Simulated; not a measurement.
# Li2S/CaF2: short-period superlattices, part 3 of 5

Aim: gap, minibands and decay constants of Li2S/CaF2 superlattices of several periods. The crystals are Li2S fluorite(111) and CaF2 fluorite(111), on a common net of side 3.967 Å (-1.8 % and +1.8 % against typed lattice constants near PBE's). Layer spacings come from each crystal relaxed along the normal on that net, and the joins take bond lengths estimated from both crystals. The stacks are then relaxed. The first steps treat the bulk crystals alone. LDA has lattice constants of its own, so the true strain differs.

LDA DFT, plane waves, PAW files (the session's first sound run).

So far, gap on path (eV): step 3 (band edges, strain -0.0175, crystal Li2S fluorite(111)) 3.10; step 5 (band edges, strain 0.0182, crystal CaF2 fluorite(111)) 7.05.

## Step 7: Band edges of the superlattice, atomic layers of each crystal 9×9, k-mesh 8×8×2

The band edges of this cell are searched, off the mesh as well. The next step's energy window follows from its gap.

File input.yaml:

```yaml
crystal:
  lattice:
    - [3.967, 0.0, 0.0]
    - [-1.9835, 3.4355227768, 0.0]
    - [0.0, 0.0, 18.3987461226]
  atoms:
    - { symbol: Li, position: [0.0, 0.0, 0.0342462398] }
    - { symbol: S, position: [0.3333333333, 0.6666666667, 0.0545573792] }
    - { symbol: Li, position: [0.6666666667, 0.3333333333, 0.093621396] }
    - { symbol: Li, position: [0.3333333333, 0.6666666667, 0.1797241781] }
    - { symbol: S, position: [0.6666666667, 0.3333333333, 0.2173509021] }
    - { symbol: Li, position: [0.0, 0.0, 0.2549776262] }
    - { symbol: Li, position: [0.6666666667, 0.3333333333, 0.3410804082] }
    - { symbol: S, position: [0.0, 0.0, 0.3801444251] }
    - { symbol: Li, position: [0.3333333333, 0.6666666667, 0.4004555644] }
    - { symbol: F, position: [0.0, 0.0, 0.5395493628] }
    - { symbol: Ca, position: [0.3333333333, 0.6666666667, 0.5683787892] }
    - { symbol: F, position: [0.6666666667, 0.3333333333, 0.5994119358] }
    - { symbol: F, position: [0.3333333333, 0.6666666667, 0.6853120664] }
    - { symbol: Ca, position: [0.6666666667, 0.3333333333, 0.7173509021] }
    - { symbol: F, position: [0.0, 0.0, 0.7493897379] }
    - { symbol: F, position: [0.6666666667, 0.3333333333, 0.8352898684] }
    - { symbol: Ca, position: [0.0, 0.0, 0.8663230151] }
    - { symbol: F, position: [0.3333333333, 0.6666666667, 0.8951524414] }
kpoints:
  mp_grid: { grid: [8, 8, 2] }
  band_path: { path: [VBM, CBM], npoints: 24 }
scf:
  occupations: { method: fixed }
  max_iter: 120
hamiltonian:
  xc: lda
output:
  eigenvalues: true
  write_potential: true
  write_density: true
  volumetric_format: npy
  elf: true
```

The run is started by

```sh
> dft run input.yaml --threads 4 --pin off --max-ram 10240MiB --backend cpu --events-out ev --progress --plain --runs-dir out
```

Numbers of over 12 decimals in the logs are rounded to 6 here.

Log:

```text
[...]
Crystal: 18 atoms, lattice volume = 250.751 Å³
Basis set: ecut = 420 eV, 4969 PW (Γ)
Bands: 72, of which v1, the nominal top of the filled ones, is band 54 counted from 1 (53 counted from 0)
Symmetry: 12 space group operations
[...]
k-points: 20 of 128
[...]
SCF iter   1: F=—  HF=-13928.130424 eV  |F-HF|=—  |Δ(HF+E_count)|=         —  Δρ=1.49e-2  dr2=4.00e-1  ethr=1.77e-3  ⟨swp⟩=4.5  Hψ=4814  notcnv=0  defer=307
[...]
SCF iter   8: F=-13927.988890 eV  HF=-13927.988890 eV  |F-HF|=5.29e-8  |Δ(HF+E_count)|=   1.25e-7  Δρ=7.70e-6  dr2=9.91e-8  ethr=9.26e-11  ⟨swp⟩=14.8  Hψ=8839  notcnv=0
SCF 1 converged in 8 iterations: F = -13927.988890 eV  dr2 = 9.91e-8
[...]
SCF converged after 8 iterations
Free energy (F): -13927.988890 eV
[...]
Internal energy: -13927.988890 eV  (E = F + TS)
E sigma→0 (E₀):  -13927.988890 eV
Fermi energy:    3.893336 eV
[...]
--- Band table (eV; the first three rows and the last of 20) ---
  k-point 0: bands = [... 50 lower, 3.3672, 3.6540, 3.6540, 3.8554, 7.8934, 8.3030, 9.1372, 9.4841, ... 14 higher]
  k-point 1: bands = [... 50 lower, 3.3672, 3.6540, 3.6540, 3.8442, 8.0062, 8.1510, 9.2422, 9.4847, ... 14 higher]
  k-point 2: bands = [... 50 lower, 3.2078, 3.3256, 3.5748, 3.8933, 8.1693, 8.3831, 9.2460, 9.4777, ... 14 higher]
  k-point 19: bands = [... 50 lower, 2.4317, 2.6364, 3.4204, 3.5416, 8.1434, 8.3343, 9.5199, 9.6601, ... 14 higher]
```

Elapsed: 9.6 s, on 4 threads of AMD EPYC 9R45, shared host; peak memory 0.97 GiB.

Numbers from this step:

```yaml
gap_on_the_k_mesh: 3.295 eV
gap_on_path: 3.292 eV, by band count; negative where bands overlap
edge_places_on_path: 0, 0.6984 1/A along the path
```

The electronic bands at the labelled points (eV, zero at the Fermi level (highest filled level under fixed occupations); v1 is the highest filled band, c1 the lowest empty one):

```csv
point,v4,v3,v2,v1,c1,c2,c3,c4
VBM,-0.80,-0.55,-0.39,0.00,4.35,4.51,5.41,5.62
halfway,-1.20,-0.69,-0.58,-0.11,4.02,4.57,5.02,5.36
CBM,-1.42,-0.85,-0.60,-0.17,3.29,4.30,5.13,5.42
```

Electrostatic potential energy in the ca plane at fractional y = 0.000, with atoms of Li and S and F and Ca within 0.2 Å of it. With pseudopotentials it is smooth inside the atoms' cores, unlike the true potential.

Ten even steps from '0' (-34 eV) to '9' (10 eV), each cell a mean:
```
52379999984258830038997117999998104840015888
87789999998789974479999889999999879974357899
99999999999999998899999999999999999998889999
99899999989999999999999988899988899999999999
99889999889999999999999888899988889999999999
99999999999999999999999988999998899999999999
98899999998899987789999999999999999987678999
75689999986578851159999448999999537862037898
41279999983048721128995005999997003830005888
```
Columns run along c (18.4 Å; values clipped at the 3rd and 97th percentile), rows up along a (4.0 Å). Atoms in or near the plane, at fractional coordinates: Li at (0.03, 0.00), Li at (0.25, 0.00), S at (0.38, 0.00), F at (0.54, 0.00), F at (0.75, 0.00), Ca at (0.87, 0.00).

ELF in the ca plane at fractional y = 0.000, with atoms of Li and S and F and Ca within 0.2 Å of it. It is the smooth field of the valence electrons, not physical close to the nuclei.

Values in units of 1e-1, 5 rows by 16 columns, each cell a mean:
```
3.4 1.0 0.6 1.6 3.0 7.5 7.1 3.2 7.2 4.2 0.3 5.4 5.8 5.9 6.0 0.2
5.6 5.1 2.2 6.4 2.6 4.7 6.4 1.6 1.4 0.5 0.3 0.6 1.0 0.8 0.8 1.0
7.4 6.2 3.0 7.8 4.2 1.1 1.7 0.4 0.2 0.6 0.6 0.5 0.4 1.1 1.5 1.3
3.9 4.0 1.8 4.9 1.9 6.1 7.7 2.1 3.0 0.9 0.2 1.4 2.2 1.6 1.5 0.7
5.4 0.8 0.4 1.9 4.3 7.2 5.9 3.4 7.2 5.1 0.3 6.2 6.0 6.5 6.9 0.2
```
Columns run along c (18.4 Å), rows up along a (4.0 Å). Atoms in or near the plane, at fractional coordinates: Li at (0.03, 0.00), Li at (0.25, 0.00), S at (0.38, 0.00), F at (0.54, 0.00), F at (0.75, 0.00), Ca at (0.87, 0.00).

Valence density in the ca plane at fractional y = 0.000, with atoms of Li and S and F and Ca within 0.2 Å of it. It is the smooth field of the valence electrons, not physical close to the nuclei.

Ten steps, logarithmic in the rise over the least value, from '0' (0 e/Å³) to '9' (11 e/Å³), each cell a mean:
```
37610000005752354443125885200014896357874000
02110000011211244432012443100002453125542000
11211001121100122221000111100011111011210000
12222111222110011110000011111111100011111000
12322111232210001100000012211122100011111000
12221101222110112110000011110111100011110000
01111000111101233321001221000001221113321000
14310000012421345542114664100013674236763000
58710000016962353453126996200015997358874100
```
Columns run along c (18.4 Å), rows up along a (4.0 Å). Atoms in or near the plane, at fractional coordinates: Li at (0.03, 0.00), Li at (0.25, 0.00), S at (0.38, 0.00), F at (0.54, 0.00), F at (0.75, 0.00), Ca at (0.87, 0.00).

The searched edges give 3.29 eV, against 3.29 eV on the mesh.

## Step 8: Minibands and complex bands along the stacking, atomic layers of each crystal 9×9, k-mesh 8×8×2

This step: LDA DFT, plane waves, PAW files; complex bands by layer matching along the plane's normal.

The whole cell is now the period, so open channels are minibands and Im kz is the decay through the stack.

Changes to input.yaml since step 7:

```diff
@@ -26,3 +26,2 @@
   mp_grid: { grid: [8, 8, 2] }
-  band_path: { path: [VBM, CBM], npoints: 24 }
 scf:
@@ -34,5 +33,6 @@
   eigenvalues: true
-  write_potential: true
-  write_density: true
-  volumetric_format: npy
-  elf: true
+  transmission:
+    leads: [[0, 0]]
+    kpoints: [[0.0, 0.0], [-0.5, 0.0]]
+    e_range: [-1.5, 4.79]
+    de: 0.09
```

Log:

```text
[...]
Crystal: 18 atoms, lattice volume = 250.751 Å³
Basis set: ecut = 420 eV, 4969 PW (Γ)
Bands: 72, of which v1, the nominal top of the filled ones, is band 54 counted from 1 (53 counted from 0)
Symmetry: 12 space group operations
[...]
k-points: 20 of 128
[...]
SCF iter   1: F=—  HF=-13928.130424 eV  |F-HF|=—  |Δ(HF+E_count)|=         —  Δρ=1.49e-2  dr2=4.00e-1  ethr=1.77e-3  ⟨swp⟩=4.5  Hψ=4814  notcnv=0  defer=307
[...]
SCF iter   8: F=-13927.988890 eV  HF=-13927.988890 eV  |F-HF|=5.29e-8  |Δ(HF+E_count)|=   1.25e-7  Δρ=7.70e-6  dr2=9.91e-8  ethr=9.26e-11  ⟨swp⟩=14.8  Hψ=8839  notcnv=0
SCF 1 converged in 8 iterations: F = -13927.988890 eV  dr2 = 9.91e-8
[...]
transmission: 27 of 54 steps passed
transmission: 54 of 54 steps passed
SCF converged after 8 iterations
Free energy (F): -13927.988890 eV
[...]
Internal energy: -13927.988890 eV  (E = F + TS)
E sigma→0 (E₀):  -13927.988890 eV
Fermi energy:    3.893336 eV
[...]
--- Band table (eV; the first three rows and the last of 20) ---
  k-point 0: bands = [... 50 lower, 3.3672, 3.6540, 3.6540, 3.8554, 7.8934, 8.3030, 9.1372, 9.4841, ... 14 higher]
  k-point 1: bands = [... 50 lower, 3.3672, 3.6540, 3.6540, 3.8442, 8.0062, 8.1510, 9.2422, 9.4847, ... 14 higher]
  k-point 2: bands = [... 50 lower, 3.2078, 3.3256, 3.5748, 3.8933, 8.1693, 8.3831, 9.2460, 9.4777, ... 14 higher]
  k-point 19: bands = [... 50 lower, 2.4317, 2.6364, 3.4204, 3.5416, 8.1434, 8.3343, 9.5199, 9.6601, ... 14 higher]
--- Transmission ---
  basis      : 121 plane waves across, 27 finite elements along
  points     : 2, as listed
  energies   : 70 from -1.500000 to 4.710000 eV about the Fermi level, 0.090000 eV apart; the leads are filled to 1.647418 eV, and channels, transmission and decay are at 1.650000 eV
  crystal 0  : Li6S3F6Ca3, at the sites [0, 0], period 18.3987 Å: whole cells are its period
    offset         : up to 0.0000 Å between an atom of the period and one for which it stands
    channels       : 0.000000e0 a spin
    conductance    : none, the energies end too early or step too widely for 300 K: set another output.transmission.e_range or a lower de, or, where they end at an eighth of basis.ecutwfc, a higher one
    slowest decay  : 0.3565 /Å at (0.0000, 0.0000)
```

It took 6.6 s on 4 threads; peak memory 0.88 GiB; 22 s of CPU time.

Numbers from this step:

```yaml
decay_constant_at_the_filling_level_zone_centre: 0.3565 Å⁻¹
decay_constant_at_the_filling_level_slowest_listed_point: 0.3565 Å⁻¹
```

Lower lead, k parallel (0, 0); values up to 0.9795 1/Å, a degenerate pair printed once or twice; energies at which all values exceed this have no row. The Im kz of the slowest decaying states by energy, zero at the highest filled level on the SCF mesh:

```csv
energy (eV),decay 1 (Å⁻¹),decay 2 (Å⁻¹),decay 3 (Å⁻¹),decay 4 (Å⁻¹)
-1.5000,0.257,0.659,-,-
-1.2300,0.210,0.637,-,-
-0.9600,0.178,0.566,-,-
-0.7800,0.187,0.227,-,-
-0.5100,0.243,0.378,-,-
-0.2400,0.220,0.249,-,-
0.0300,0.181,0.639,-,-
0.2100,0.255,0.693,-,-
0.4800,0.301,0.747,-,-
0.7500,0.327,0.783,-,-
1.0200,0.343,0.808,-,-
1.2900,0.352,0.826,-,-
1.4700,0.355,0.834,-,-
1.7400,0.356,0.842,0.973,-
2.0100,0.353,0.845,0.957,-
2.2800,0.346,0.843,0.940,-
2.4600,0.339,0.840,0.929,-
2.7300,0.324,0.832,0.912,-
3.0000,0.303,0.820,0.895,-
3.2700,0.273,0.805,0.878,-
3.5400,0.231,0.785,0.862,0.964
3.7200,0.189,0.769,0.853,0.944
3.9900,0.0395,0.742,0.845,0.913
4.2600,0.710,0.855,0.881,-
4.5300,0.0987,0.671,0.848,0.860
```

Lower lead, k parallel (-0.5, 0); values up to 0.9795 1/Å, a degenerate pair printed once or twice; energies at which all values exceed this have no row. The Im kz of the slowest decaying states by energy, zero at the highest filled level on the SCF mesh:

```csv
energy (eV),decay 1 (Å⁻¹),decay 2 (Å⁻¹),decay 3 (Å⁻¹),decay 4 (Å⁻¹)
-1.5000,0.260,0.460,0.517,-
-1.2300,0.337,0.566,0.618,-
-0.9600,0.381,0.521,0.606,-
-0.7800,0.375,0.501,0.587,-
-0.5100,0.418,0.691,-,-
-0.2400,0.420,0.742,-,-
0.0300,0.431,0.505,0.778,-
0.2100,0.464,0.522,0.797,-
0.4800,0.492,0.534,0.821,-
0.7500,0.510,0.537,0.839,-
1.0200,0.522,0.535,0.851,-
1.2900,0.529,0.530,0.859,-
1.4700,0.524,0.532,0.860,-
1.7400,0.513,0.533,0.858,-
2.0100,0.498,0.532,0.851,-
2.2800,0.480,0.527,0.840,-
2.4600,0.465,0.522,0.830,-
2.7300,0.436,0.510,0.812,-
3.0000,0.394,0.494,0.792,0.973
3.2700,0.257,0.467,0.769,0.941
3.5400,0.405,0.744,0.913,-
3.7200,0.404,0.727,0.899,-
3.9900,0.386,0.698,0.893,-
4.2600,0.215,0.427,0.667,-
4.5300,0.248,0.440,0.633,0.794
```

At +1.65 eV, the grid energy nearest the filling level (the middle of the gap on the SCF mesh), the slowest state at the listed wavevectors decays with κ = 0.356 Å⁻¹, its amplitude falling by e over 2.8 Å.

## Step 9: Relaxation, stack Li2S 6 / CaF2 3, atomic layers of each crystal 6×3

This step: LDA DFT, plane waves, PAW files.

System of this step: Li2S (6) / CaF2 (3). The cell holds 9 atoms: 4 Li, 2 S, 2 F and 1 Ca. Cell: a = 3.967 Å, b = 3.967 Å, c = 9.336 Å, α = 90.0°, β = 90.0°, γ = 120.0°. Regions: 0: Li2S, 6 atoms (4 Li and 2 S); 1: CaF2, 3 atoms (2 F and 1 Ca). The structure's axis is c.

The stack is relaxed at a fixed cell, since the spacings at the joins were only estimated. The total length stays as laid.

File input.yaml:

```yaml
crystal:
  lattice:
    - [3.967, 0.0, 0.0]
    - [-1.9835, 3.4355227768, 0.0]
    - [0.0, 0.0, 9.3359459742]
  atoms:
    - { symbol: Li, position: [0.0, 0.0, 0.0] }
    - { symbol: S, position: [0.3333333333, 0.6666666667, 0.0852608338] }
    - { symbol: Li, position: [0.6666666667, 0.3333333333, 0.1705216676] }
    - { symbol: Li, position: [0.3333333333, 0.6666666667, 0.3430794583] }
    - { symbol: S, position: [0.6666666667, 0.3333333333, 0.4283402921] }
    - { symbol: Li, position: [0.0, 0.0, 0.5136011259] }
    - { symbol: F, position: [0.6666666667, 0.3333333333, 0.6839746073] }
    - { symbol: Ca, position: [0.0, 0.0, 0.7568053278] }
    - { symbol: F, position: [0.3333333333, 0.6666666667, 0.8296360483] }
kpoints:
  mp_grid: { grid: [8, 8, 4] }
scf:
  occupations: { method: fixed }
  max_iter: 120
hamiltonian:
  xc: lda
output:
  eigenvalues: false
  forces: true
relax:
  f_tol: 0.02
  max_steps: 40
```

Log:

```text
[...]
Crystal: 9 atoms, lattice volume = 127.237 Å³
Basis set: ecut = 420 eV, 2527 PW (Γ)
Bands: 33, of which v1, the nominal top of the filled ones, is band 24 counted from 1 (23 counted from 0)
Symmetry: 12 space group operations
[...]
k-points: 35 of 256
[...]
SCF iter   1: F=—  HF=-5915.240933 eV  |F-HF|=—  |Δ(HF+E_count)|=         —  Δρ=1.20e-2  dr2=1.60e-1  ethr=1.77e-3  ⟨swp⟩=5.2  Hψ=4454  notcnv=0  defer=233
[...]
SCF iter   6: F=-5915.179506 eV  HF=-5915.179508 eV  |F-HF|=1.15e-6  |Δ(HF+E_count)|=   5.78e-6  Δρ=3.82e-5  dr2=2.73e-6  ethr=2.08e-8  ⟨swp⟩=4.7  Hψ=3603  notcnv=0
SCF 1 converged in 6 iterations: F = -5915.179506 eV  dr2 = 2.73e-6
[...]
relax step   1: F+E_penalty+E_count = -5915.17950647 eV  Δ(F+E_penalty+E_count) = +0.000e0 eV  max|allowed force component| = 2.595e0 eV/Å  Δτ_max = 0.0000 Å  (6 SCF iters, dr2 threshold 1.00e-5 eV, accepted)
[...]
SCF iter   6: F=-5916.647761 eV  HF=-5916.647766 eV  |F-HF|=4.80e-6  |Δ(HF+E_count)|=   2.24e-5  Δρ=5.67e-5  dr2=7.80e-6  ethr=2.08e-7  ⟨swp⟩=2.5  Hψ=3349  notcnv=0
SCF 2 converged in 6 iterations: F = -5916.647761 eV  dr2 = 7.80e-6
relax step   2: F+E_penalty+E_count = -5916.64776139 eV  Δ(F+E_penalty+E_count) = -1.468e0 eV  max|allowed force component| = 1.493e0 eV/Å  Δτ_max = 0.1950 Å  (6 SCF iters, dr2 threshold 1.00e-4 eV, accepted)
[...]
SCF iter   6: F=-5917.139014 eV  HF=-5917.139014 eV  |F-HF|=3.05e-7  |Δ(HF+E_count)|=   1.23e-5  Δρ=2.73e-5  dr2=1.69e-6  ethr=9.73e-8  ⟨swp⟩=3.0  Hψ=2801  notcnv=0
SCF 3 converged in 6 iterations: F = -5917.139014 eV  dr2 = 1.69e-6
relax step   3: F+E_penalty+E_count = -5917.13901407 eV  Δ(F+E_penalty+E_count) = -4.913e-1 eV  max|allowed force component| = 7.454e-1 eV/Å  Δτ_max = 0.1955 Å  (6 SCF iters, dr2 threshold 1.00e-4 eV, accepted)
[...]
relax step   4: F+E_penalty+E_count = -5917.32165060 eV  Δ(F+E_penalty+E_count) = -1.826e-1 eV  max|allowed force component| = 2.009e-1 eV/Å  Δτ_max = 0.1990 Å  (6 SCF iters, dr2 threshold 1.00e-4 eV, accepted)
[...]
relax step   5: F+E_penalty+E_count = -5917.34054370 eV  Δ(F+E_penalty+E_count) = -1.889e-2 eV  max|allowed force component| = 6.285e-2 eV/Å  Δτ_max = 0.0800 Å  (6 SCF iters, dr2 threshold 2.93e-6 eV, accepted)
[...]
relax step   6: F+E_penalty+E_count = -5917.34207483 eV  Δ(F+E_penalty+E_count) = -1.531e-3 eV  max|allowed force component| = 4.562e-2 eV/Å  Δτ_max = 0.0236 Å  (6 SCF iters, accepted)
SCF iter   1: F=—  HF=-5917.343080 eV  |F-HF|=—  |Δ(HF+E_count)|=         —  Δρ=9.43e-4  dr2=1.27e-3  ethr=1.24e-5  ⟨swp⟩=3.0  Hψ=2167  notcnv=0  defer=69
[...]
SCF iter   6: F=-5917.342670 eV  HF=-5917.342670 eV  |F-HF|=1.59e-8  |Δ(HF+E_count)|=   5.45e-8  Δρ=2.69e-6  dr2=2.14e-8  ethr=2.08e-10  ⟨swp⟩=4.0  Hψ=3261  notcnv=0
SCF 7 converged in 6 iterations: F = -5917.342670 eV  dr2 = 2.14e-8
relax step   7: F+E_penalty+E_count = -5917.34266953 eV  Δ(F+E_penalty+E_count) = -5.947e-4 eV  max|allowed force component| = 6.249e-4 eV/Å  Δτ_max = 0.0094 Å  (6 SCF iters, accepted)
SCF converged after 6 iterations
Free energy (F): -5917.342670 eV
[...]
Internal energy: -5917.342670 eV  (E = F + TS)
E sigma→0 (E₀):  -5917.342670 eV
Fermi energy:    3.670939 eV
[...]
--- Forces (eV/Å), atoms counted from 1 ---
  atom   1  Li    -0.00000000    -0.00000000    -0.00034698
  atom   2  S      0.00000000    -0.00000000    -0.00062488
  atom   3  Li     0.00000000     0.00000000     0.00046234
  atom   4  Li     0.00000000    -0.00000000    -0.00046234
  atom   5  S     -0.00000000     0.00000000     0.00062488
  atom   6  Li    -0.00000000     0.00000000     0.00034698
  atom   7  F      0.00000000     0.00000000     0.00037955
  atom   8  Ca    -0.00000000     0.00000000     0.00000000
  atom   9  F     -0.00000000    -0.00000000    -0.00037955
  max |Σ_I F_I| component: 1.91e-17 eV/Å
--- Relaxed structure (7 steps of the walk, 7 accepted, 0 SCFs on fresh bases) ---
  F+E_penalty+E_count = -5917.34266953 eV   max|allowed force component| = 6.249e-4 eV/Å
  atoms:
    - { symbol: Li, position: [1.2933274474910675e-17, 0, 0.074251] }
    - { symbol: S, position: [0.333333, 0.666667, 0.099830] }
    - { symbol: Li, position: [0.666667, 0.333333, 0.171132] }
    - { symbol: Li, position: [0.333333, 0.666667, 0.342472] }
    - { symbol: S, position: [0.666667, 0.333333, 0.413774] }
    - { symbol: Li, position: [-1.2933274474910673e-17, 0, 0.439353] }
    - { symbol: F, position: [0.666667, 0.333333, 0.710230] }
    - { symbol: Ca, position: [0, 0, 0.756802] }
    - { symbol: F, position: [0.333333, 0.666667, 0.803374] }
[...]
```

Elapsed: 3.4 s, on 4 threads; peak memory 0.55 GiB; 12 s of CPU time.

The steps of the relaxation:

```csv
step,energy less that of the first step (eV),largest force component (eV/Å)
1,0.0000,2.5946
2,-1.4683,1.4933
3,-1.9595,0.7454
4,-2.1421,0.2009
5,-2.1610,0.0629
6,-2.1626,0.0456
7,-2.1632,0.0006
```

The run keeps the 12 symmetry operations that it works with, so distortions that break them were not tested.

The atoms that moved most (Å):

```csv
atom,dx,dy,dz,length
Li1,0.000,0.000,0.693,0.693
Li6,0.000,0.000,-0.693,0.693
F9,0.000,0.000,-0.245,0.245
F7,0.000,0.000,0.245,0.245
S2,0.000,0.000,0.136,0.136
S5,0.000,0.000,-0.136,0.136
Li3,0.000,0.000,0.006,0.006
Li4,0.000,0.000,-0.006,0.006
```

This step gave:

* free energy: -5917.3427 eV
* Fermi energy: 3.671 eV

The largest force component on a free atom ends at 6.2e-4 eV/Å.

(Continued in part 4 of 5.)

[Logs are printed without paths, hosts, clocks, repeated set-up lines and the standing remarks that a program may print on its own settings, such as how far it seeks lower states.]

[Hosts, paths, dates, database ids (printed as entryN), source tags and the programs' standing remarks are cut or masked in the printed files.]
